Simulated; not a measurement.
# The stack of Ta2CF2 MXene under 2H-WSSe, shifted by two thirds of the diagonal between two gates, part 2 of 3

How do the bands of the stack of Ta2CF2 MXene under 2H-WSSe, shifted by two thirds of the diagonal follow a displacement field between two gates?

Plane-wave DFT, PBE-D3(BJ), built-in PAW.

So far. Step 2 (Relaxation): The lattice constant a goes from 3.238 to 3.200 Å.

## (3) Gated layer, displacement field 0, start network

The slab is cut off from its images along the normal. Two sheets of opposite charge stand for the gates, so the stack stays neutral in a displacement field; barriers ahead of the sheets keep electrons from leaking to them. The uncharged case sets the zero.

The cell differs from the one that the last finished run ended in (c 52.991 → 52.001 Å).

Input file input.yaml:

```yaml
crystal:
  lattice:
    - [3.1996471874, 0.0, 0.0]
    - [-1.5998235937, 2.7709757475, 0.0]
    - [0.0, 0.0, 52.0011628087]
  atoms:
    - { symbol: F, position: [0.3333333333, 0.6666666667, 0.3942219538] }
    - { symbol: Ta, position: [0.6666666667, 0.3333333333, 0.4211512532] }
    - { symbol: C, position: [0.0, 0.0, 0.442023458] }
    - { symbol: Ta, position: [0.3333333333, 0.6666666667, 0.4629375286] }
    - { symbol: F, position: [0.6666666667, 0.3333333333, 0.4895876807] }
    - { symbol: Se, position: [0.0, 0.0, 0.5428267593] }
    - { symbol: W, position: [0.6666666667, 0.3333333333, 0.5759594946] }
    - { symbol: S, position: [0.0, 0.0, 0.6057780462] }
  periodic: [true, true, false]
  symmetry: { detect: true }
kpoints:
  mp_grid: { grid: [24, 24, 1] }
  band_path:
    path: [[0, 0, 0], [0.5, 0, 0], [0.33333333, 0.33333333, 0], [0, 0, 0]]
    npoints: 16
hamiltonian:
  xc: pbe
  dispersion: d3bj
scf:
  occupations: { method: fermi_dirac, width: 0.02585 }
  convergence: { dr2_threshold: 1.0e-10 }
output:
  forces: true
  eigenvalues: true
  dos: { projected: true, e_range: [-3, 3], de: 0.01 }
  write_potential: true
  write_density: true
  volumetric_format: npy
  elf: true
external_charges:
  - { charge: 0, barrier: 10, axis: 3, height: 34.001, sigma: 0.25 }
  - { charge: 0, barrier: 10, axis: 3, height: 18.0, sigma: 0.25 }
```

On the command line:

```
dft run input.yaml --threads 4 --pin off --max-ram 6144MiB --backend cpu --events-out ev --progress --plain --runs-dir out
```

Numbers of over 12 decimals in the logs are rounded to 6 here.

Output:

```text
[...]
Crystal: 8 atoms, lattice volume = 461.050 Å³
Basis set: ecut = 420 eV, 9137 PW (Γ), exchange–correlation on 48×48×720 points (8 copies of the dense FFT grid, shifted against one another)
Bands: 48, of which v1, the nominal top of the filled ones, is band 40 counted from 1 (39 counted from 0)
Symmetry: 6 space group operations
[...]
k-points: 61 of 576 (time reversal used)
[...]
SCF iter   1: F=—  HF=-38494.714137 eV  |F-HF|=—  |Δ(HF+E_count)|=         —  Δρ=3.45e-3  dr2=1.92e-1  ethr=1.77e-3  ⟨swp⟩=14.3  Hψ=21559  notcnv=0  defer=3
[...]
SCF iter  19: F=-38494.690900 eV  HF=-38494.690900 eV  |F-HF|=9.46e-11  |Δ(HF+E_count)|=  1.82e-10  Δρ=6.36e-8  dr2=1.89e-11  ethr=1.00e-12  ⟨swp⟩=25.8  Hψ=30740  notcnv=0
SCF 1 converged in 19 iterations: F = -38494.690900 eV  dr2 = 1.89e-11
[...]
NSCF: frozen V_eff on 49 k-points
[...]
SCF converged after 19 iterations
Free energy (F): -38494.690900 eV
[...]
Internal energy: -38494.688529 eV  (E = F + TS)
E sigma→0 (E₀):  -38494.689715 eV
Entropy (-TS):   -0.002371 eV (-0.296 meV/atom)
Fermi energy:    -4.102937 eV
[...]
--- Forces (eV/Å), atoms and charges each counted from 1 ---
  atom   1  F      0.00000000     0.00000000     0.01299425
  atom   2  Ta    -0.00000000     0.00000000     0.00350603
  atom   3  C      0.00000000     0.00000000     0.00055200
  atom   4  Ta     0.00000000     0.00000000    -0.00253704
  atom   5  F     -0.00000000     0.00000000    -0.00307102
  atom   6  Se     0.00000000    -0.00000000     0.00001850
  atom   7  W      0.00000000     0.00000000    -0.01186360
  atom   8  S      0.00000000     0.00000000    -0.07982607
  external charge   1     0.00000000     0.00000000     0.09191619
  external charge   2     0.00000000     0.00000000    -0.01168799
  max |Σ_I F_I| component, the external charges' with the atoms': 1.24e-6 eV/Å
--- Band table (eV; the first three rows and the last of 61) ---
  k-point 0: bands = [... 36 lower, -6.4189, -5.8393, -5.8393, -5.4626, -4.5904, -3.4340, -2.7156, -2.7156, ... 4 higher]
  k-point 1: bands = [... 36 lower, -6.4295, -5.9026, -5.7988, -5.4670, -4.5821, -3.3402, -2.7901, -2.7183, ... 4 higher]
  k-point 2: bands = [... 36 lower, -6.4659, -6.0702, -5.6791, -5.4917, -4.5592, -3.1174, -2.9422, -2.7149, ... 4 higher]
  k-point 60: bands = [... 36 lower, -7.6933, -5.2595, -5.2437, -4.7595, -4.7451, -3.3488, -2.2932, -2.0017, ... 4 higher]
```

Elapsed: 60 s, on 4 threads of AMD EPYC 9R14 (Zen 4), shared host; peak memory 1.7 GiB; 3.8 min of CPU time.

Reading the cycles: dr2 is the Hartree energy of the density residual (eV), the measure of convergence; HF is the Harris–Foulkes estimate of the energy, which meets the free energy F at convergence.

Numbers from this step:

| Property | Result |
| --- | --- |
| energy at zero smearing | -38494.6897 eV |
| potential beyond the upper barrier and gate, less the barrier, from the Fermi level | 4.386 eV |

Running mean over a fixed 2.7 Å (it still follows the layers) of the planar mean; beyond a gate it holds the 10 eV model barrier. Table of electron's electrostatic potential energy less the Fermi level by z:

```
z (Å)  electron's electrostatic potential energy less the Fermi level (eV)
    4                                                                 13.8
    6                                                                 13.8
    8                                                                 13.8
   10                                                                 13.8
   12                                                                 13.8
   14                                                                 13.8
   16                                                                 13.8
   18                                                                 8.80
   20                                                                -1.54
   22                                                                -12.9
   24                                                                -12.9
   26                                                                -1.96
   28                                                                -4.03
   30                                                                -11.4
   32                                                                -3.03
   34                                                                 9.25
   36                                                                 14.4
   38                                                                 14.4
   40                                                                 14.4
   42                                                                 14.4
   44                                                                 14.4
   46                                                                 14.4
   48                                                                 14.4
```

The density of states has structure finer than the step of the table below, so its rows give means over 0.1 eV, whole bins alone (the curve runs from -3 to 1.59 eV). Peaks (eV: height): -2.95: 6.14, -2.35: 5.98, -1.87: 6.68, 0.71: 8.47, 1.00: 8.14, 1.42: 15.4, 1.51: 11.4.

The density of states by energy, zero at the Fermi level; means over each step:

```
energy (eV)  density of states (states/eV a cell)
       -2.9                                  4.15
       -2.8                                  3.50
       -2.7                                  3.53
       -2.6                                  3.61
       -2.5                                  3.57
       -2.4                                  4.38
       -2.3                                  2.35
       -2.2                                  1.69
       -2.1                                  2.00
       -2.0                                  2.62
       -1.9                                  4.44
       -1.8                                  3.64
       -1.7                                  2.95
       -1.6                                  3.39
       -1.5                                  3.45
       -1.4                                  3.64
       -1.3                                  1.88
       -1.2                                  1.40
       -1.1                                 0.942
       -1.0                                 0.902
       -0.9                                 0.890
       -0.8                                  1.01
       -0.7                                 0.862
       -0.6                                 0.765
       -0.5                                  1.17
       -0.4                                  1.85
       -0.3                                  1.45
       -0.2                                  1.28
       -0.1                                  1.19
        0.0                                  1.14
        0.1                                  1.06
        0.2                                  1.00
        0.3                                  1.01
        0.4                                  1.02
        0.5                                  1.17
        0.6                                  1.52
        0.7                                  4.58
        0.8                                  3.95
        0.9                                  3.50
        1.0                                  6.15
        1.1                                  4.81
        1.2                                  4.77
        1.3                                  5.29
        1.4                                  9.58
        1.5                                  9.62
```

Projected DOS per atom over height of the atomic layer and energy from the Fermi level. Layers: F Ta C Ta F Se W S from below.

Values in states/eV, 22 rows by 8 columns, each cell a mean:
```
0.20 2.59 0.19 2.53 0.19 0.67 2.48 0.50
0.15 1.68 0.12 1.65 0.14 0.27 1.10 0.16
0.12 1.25 0.10 1.25 0.14 0.58 1.60 0.29
0.09 0.94 0.08 0.94 0.08 0.38 1.08 0.18
0.06 0.64 0.07 0.71 0.06 0.40 0.76 0.18
0.03 0.42 0.05 0.45 0.03 0.02 0.05 0.01
0.03 0.43 0.05 0.43 0.03 0.00 0.01 0.00
0.04 0.48 0.05 0.48 0.04 0.00 0.00 0.00
0.05 0.55 0.05 0.55 0.05 0.00 0.00 0.00
0.05 0.74 0.04 0.75 0.05 0.00 0.00 0.00
0.03 0.35 0.03 0.35 0.03 0.00 0.00 0.00
0.04 0.41 0.04 0.41 0.04 0.00 0.00 0.00
0.03 0.39 0.03 0.39 0.03 0.00 0.01 0.00
0.04 0.52 0.04 0.52 0.04 0.05 0.27 0.03
0.05 0.80 0.04 0.80 0.05 0.16 1.09 0.34
0.03 0.43 0.02 0.44 0.03 0.32 1.42 0.48
0.02 0.23 0.02 0.23 0.02 0.58 2.01 0.79
0.03 0.29 0.03 0.29 0.03 0.37 0.75 0.41
0.05 0.45 0.07 0.46 0.05 0.41 0.58 0.30
0.07 0.60 0.10 0.60 0.08 0.96 0.79 0.50
0.05 0.45 0.07 0.45 0.06 1.11 0.88 0.54
0.05 0.41 0.06 0.41 0.06 1.25 0.90 0.95
```
Columns: height of the atomic layer (Å) from 20.5 to 31.5 (not evenly spaced); rows upwards: energy from the Fermi level (eV) from -2.98 to 1.57.

The electronic bands at the labelled points (eV, zero at the Fermi level):

```
  point  band 37  band 38  band 39  band 40  band 41  band 42  band 43  band 44
      Γ    -2.32    -1.74    -1.74    -1.36    -0.49     0.67     1.39     1.39
halfway    -2.92    -2.65    -2.04    -0.44    -0.24     0.72     1.03     1.42
      M    -3.40    -2.11    -2.06     1.50     1.61     1.68     1.75     1.95
halfway    -3.40    -2.84    -1.51     0.12     0.85     1.35     1.94     2.13
      K    -3.59    -1.16    -1.14    -0.66    -0.64     0.75     1.81     2.10
halfway    -2.62    -2.38    -1.87    -1.65     0.59     0.89     1.29     1.52
      Γ    -2.32    -1.74    -1.74    -1.36    -0.49     0.67     1.39     1.39
```

Force by atom:

```
atom  x (eV/Å)  y (eV/Å)  z (eV/Å)    size
  F1    0.0000    0.0000    0.0130  0.0130
 Ta2    0.0000    0.0000    0.0035  0.0035
  C3    0.0000    0.0000    0.0006  0.0006
 Ta4    0.0000    0.0000   -0.0025  0.0025
  F5    0.0000    0.0000   -0.0031  0.0031
 Se6    0.0000    0.0000    0.0000  0.0000
  W7    0.0000    0.0000   -0.0119  0.0119
  S8    0.0000    0.0000   -0.0798  0.0798
```

Valence density in the ca plane at fractional y = 0.333, with atoms of Ta and F and W within 0.2 Å of it. It is the smooth field of the valence electrons, not physical close to the nuclei.

Values in units of 1e0 e/Å³, 5 rows by 16 columns, each cell a mean:
```
1.4 1.8 0.4 0.3 1.7 0.3 0.1 0.3 1.7 1.9 0.3 0.1 0.0 0.0 0.0 0.0
2.8 3.3 0.3 0.4 7.5 0.9 0.1 0.2 3.3 3.7 0.3 0.0 0.0 0.0 0.0 0.0
1.5 1.9 0.4 0.3 1.9 0.3 0.1 0.3 1.7 2.0 0.3 0.1 0.0 0.0 0.0 0.0
0.3 0.4 0.6 0.6 0.1 0.0 0.2 0.5 0.4 0.4 0.5 0.2 0.0 0.0 0.0 0.0
0.2 0.4 0.6 0.5 0.1 0.0 0.2 0.5 0.3 0.4 0.5 0.2 0.0 0.0 0.0 0.0
```
Columns run along c (16.0 Å, from fractional 0.41 to 0.71 of the cell), rows up along a (3.2 Å). Atoms in or near the plane, at fractional coordinates: Ta at (0.42, 0.67), F at (0.49, 0.67), W at (0.58, 0.67).

Electrostatic potential energy in the ca plane at fractional y = 0.333, with atoms of Ta and F and W within 0.2 Å of it. With pseudopotentials it is smooth inside the atoms' cores, unlike the true potential.

Ten even steps from '0' (-63 eV) to '9' (10 eV), each cell a mean:
```
65335677777777888887776433577888888999999999
52002577777423788888875100257888888999999999
41001577777212688888874000157888888999999999
52002577777424788888875100267888888999999999
65445777767778888887777534577788888999999999
77777776556778888876677777777778888999999999
77777766556778888876667777776678888999999999
77667776666778888876677767777778888999999999
```
Columns run along c (16.0 Å, from fractional 0.41 to 0.71 of the cell; values clipped at the 3rd and 97th percentile), rows up along a (3.2 Å). Atoms in or near the plane, at fractional coordinates: Ta at (0.42, 0.67), F at (0.49, 0.67), W at (0.58, 0.67).

ELF in the ca plane at fractional y = 0.333, with atoms of Ta and F and W within 0.2 Å of it. It is the smooth field of the valence electrons, not physical close to the nuclei.

Ten even steps from '0' (0.00) to '9' (0.81), each cell a mean:
```
35421158861014566435643565421000000000000000
33321499995001233377684332100000000000000000
42321696896000122384176221000000000000000000
33321499994001233367784332100000000000000000
35321147751024666434533676421000000000000000
76333211100168888743236898864100000000000000
76334310000279988754457899985200000000000000
66322112210157888642236888763100000000000000
```
Columns run along c (16.0 Å, from fractional 0.44 to 0.74 of the cell), rows up along a (3.2 Å). Atoms in or near the plane, at fractional coordinates: F at (0.49, 0.67), W at (0.58, 0.67).

There is no gap.

## (4) Gated layer, displacement field 0.905 V/nm

input.yaml, as its differences from that of step 3:

```diff
@@ -30,3 +30,2 @@
   eigenvalues: true
-  dos: { projected: true, e_range: [-3, 3], de: 0.01 }
   write_potential: true
@@ -34,5 +33,6 @@
   volumetric_format: npy
-  elf: true
 external_charges:
   - { charge: 0, barrier: 10, axis: 3, height: 34.001, sigma: 0.25 }
+  - { charge: -0.004433, axis: 3, height: 35.501, sigma: 0.33 }
   - { charge: 0, barrier: 10, axis: 3, height: 18.0, sigma: 0.25 }
+  - { charge: 0.004433, axis: 3, height: 16.5, sigma: 0.33 }
```

Output:

```text
[...]
Crystal: 8 atoms, lattice volume = 461.050 Å³
Basis set: ecut = 420 eV, 9137 PW (Γ), exchange–correlation on 48×48×720 points (8 copies of the dense FFT grid, shifted against one another)
Bands: 48, of which v1, the nominal top of the filled ones, is band 40 counted from 1 (39 counted from 0)
Symmetry: 6 space group operations
[...]
k-points: 61 of 576 (time reversal used)
[...]
SCF iter   1: F=—  HF=-38499.588109 eV  |F-HF|=—  |Δ(HF+E_count)|=         —  Δρ=4.85e-2  dr2=1.87e1  ethr=3.10e-3  ⟨swp⟩=13.9  Hψ=20943  notcnv=0  defer=1
[...]
SCF iter  21: F=-38494.686785 eV  HF=-38494.686785 eV  |F-HF|=3.49e-10  |Δ(HF+E_count)|=   4.79e-9  Δρ=1.09e-7  dr2=4.09e-11  ethr=1.00e-12  ⟨swp⟩=27.2  Hψ=33426  notcnv=0
SCF 1 converged in 21 iterations: F = -38494.686785 eV  dr2 = 4.09e-11
[...]
SCF converged after 21 iterations
Free energy (F): -38494.686785 eV
[...]
Internal energy: -38494.684413 eV  (E = F + TS)
E sigma→0 (E₀):  -38494.685599 eV
Entropy (-TS):   -0.002372 eV (-0.296 meV/atom)
Fermi energy:    -4.132751 eV
[...]
--- Forces (eV/Å), atoms and charges each counted from 1 ---
  atom   1  F      0.00000000     0.00000000    -0.02215835
  atom   2  Ta    -0.00000000    -0.00000000     0.04077333
  atom   3  C      0.00000000     0.00000000    -0.00240226
  atom   4  Ta    -0.00000000     0.00000000     0.03001647
  atom   5  F     -0.00000000    -0.00000000    -0.03555551
  atom   6  Se    -0.00000000    -0.00000000     0.00497884
  atom   7  W      0.00000000     0.00000000    -0.01763785
  atom   8  S      0.00000000     0.00000000    -0.07596103
  external charge   1     0.00000000     0.00000000     0.08999252
  external charge   2     0.00000000     0.00000000    -0.00020105
  external charge   3     0.00000000     0.00000000    -0.01204564
  external charge   4     0.00000000     0.00000000     0.00020031
  max |Σ_I F_I| component, the external charges' with the atoms': 2.10e-7 eV/Å
--- Band table (eV; the first three rows and the last of 61) ---
  k-point 0: bands = [... 36 lower, -6.3221, -5.8693, -5.8693, -5.3599, -4.6206, -3.4695, -2.7456, -2.7456, ... 4 higher]
  k-point 1: bands = [... 36 lower, -6.3336, -5.9325, -5.8287, -5.3641, -4.6123, -3.3761, -2.8206, -2.7482, ... 4 higher]
  k-point 2: bands = [... 36 lower, -6.3718, -6.1000, -5.7090, -5.3883, -4.5893, -3.1535, -2.9720, -2.7449, ... 4 higher]
  k-point 60: bands = [... 36 lower, -7.5940, -5.2739, -5.1632, -4.7904, -4.7738, -3.2513, -2.2172, -2.0320, ... 4 higher]
```

Wall time 57 s (4 threads); peak memory 1.5 GiB; 3.7 min of CPU time.

This step gave:

```yaml
energy_at_zero_smearing: -38494.6856 eV
potential_beyond_the_upper_barrier_and_gate_less_the_barrier_from_the_fermi_level: 4.795 eV
```

The electronic bands at the labelled points (eV, zero at the Fermi level):

```
  point  band 37  band 38  band 39  band 40  band 41  band 42  band 43  band 44
      Γ    -2.19    -1.74    -1.74    -1.23    -0.49     0.66     1.39     1.39
halfway    -2.80    -2.52    -1.91    -0.44    -0.24     0.77     1.10     1.54
      M    -3.28    -1.98    -1.93     1.51     1.61     1.76     1.81     2.02
halfway    -3.27    -2.84    -1.38     0.12     0.85     1.48     1.94     2.13
      K    -3.46    -1.14    -1.03    -0.66    -0.64     0.88     1.92     2.10
halfway    -2.51    -2.37    -1.74    -1.65     0.70     0.89     1.31     1.52
      Γ    -2.19    -1.74    -1.74    -1.23    -0.49     0.66     1.39     1.39
```

Force by atom:

```
atom  x (eV/Å)  y (eV/Å)  z (eV/Å)    size
  F1    0.0000    0.0000   -0.0222  0.0222
 Ta2    0.0000    0.0000    0.0408  0.0408
  C3    0.0000    0.0000   -0.0024  0.0024
 Ta4    0.0000    0.0000    0.0300  0.0300
  F5    0.0000    0.0000   -0.0356  0.0356
 Se6    0.0000    0.0000    0.0050  0.0050
  W7    0.0000    0.0000   -0.0176  0.0176
  S8    0.0000    0.0000   -0.0760  0.0760
```

There is no gap.

Of the bands kept, 2 cross the Fermi level on this path.

## (5) Gated layer, displacement field 1.81 V/nm

input.yaml, as its differences from that of step 4:

```diff
@@ -35,4 +35,4 @@
   - { charge: 0, barrier: 10, axis: 3, height: 34.001, sigma: 0.25 }
-  - { charge: -0.004433, axis: 3, height: 35.501, sigma: 0.33 }
+  - { charge: -0.008866, axis: 3, height: 35.501, sigma: 0.33 }
   - { charge: 0, barrier: 10, axis: 3, height: 18.0, sigma: 0.25 }
-  - { charge: 0.004433, axis: 3, height: 16.5, sigma: 0.33 }
+  - { charge: 0.008866, axis: 3, height: 16.5, sigma: 0.33 }
```

Output:

```text
[...]
Crystal: 8 atoms, lattice volume = 461.050 Å³
Basis set: ecut = 420 eV, 9137 PW (Γ), exchange–correlation on 48×48×720 points (8 copies of the dense FFT grid, shifted against one another)
Bands: 48, of which v1, the nominal top of the filled ones, is band 40 counted from 1 (39 counted from 0)
Symmetry: 6 space group operations
[...]
k-points: 61 of 576 (time reversal used)
[...]
--- Band table (eV; the first three rows and the last of 61) ---
  k-point 0: bands = [... 36 lower, -6.2253, -5.9000, -5.9000, -5.2573, -4.6517, -3.5069, -2.7764, -2.7764, ... 4 higher]
  k-point 1: bands = [... 36 lower, -6.2376, -5.9632, -5.8595, -5.2611, -4.6433, -3.4142, -2.8519, -2.7791, ... 4 higher]
  k-point 2: bands = [... 36 lower, -6.2780, -6.1303, -5.7398, -5.2849, -4.6203, -3.1935, -3.0026, -2.7757, ... 4 higher]
  k-point 60: bands = [... 36 lower, -7.4946, -5.3050, -5.0674, -4.8216, -4.8033, -3.1537, -2.1629, -2.0631, ... 4 higher]
[key lines of the parts left out:]
SCF converged after 22 iterations
Free energy (F): -38494.679450 eV
Fermi energy:    -4.163470 eV
```

Wall time 56 s (4 threads); peak memory 1.6 GiB.

There is no gap.

(Part 2 of 3 ends here.)

[Logs are printed without paths, hosts, clocks, repeated set-up lines and the standing remarks that a program may print on its own settings, such as how far it seeks lower states.]

[Hosts, paths, dates, database ids (printed as entryN), source tags and the programs' standing remarks are cut or masked in the printed files.]

[Maps of the electrostatic potential energy from the program leave out the sawtooth potential of an applied field or a dipole correction, so their vacuum need not be flat; planar profiles and work functions include it.]

[The density of states shown here was stored with 400 of the rows of the run's finer table, so its peaks can read low, often by over a quarter, or be missed, and its means over a window can be off by a tenth or more.]
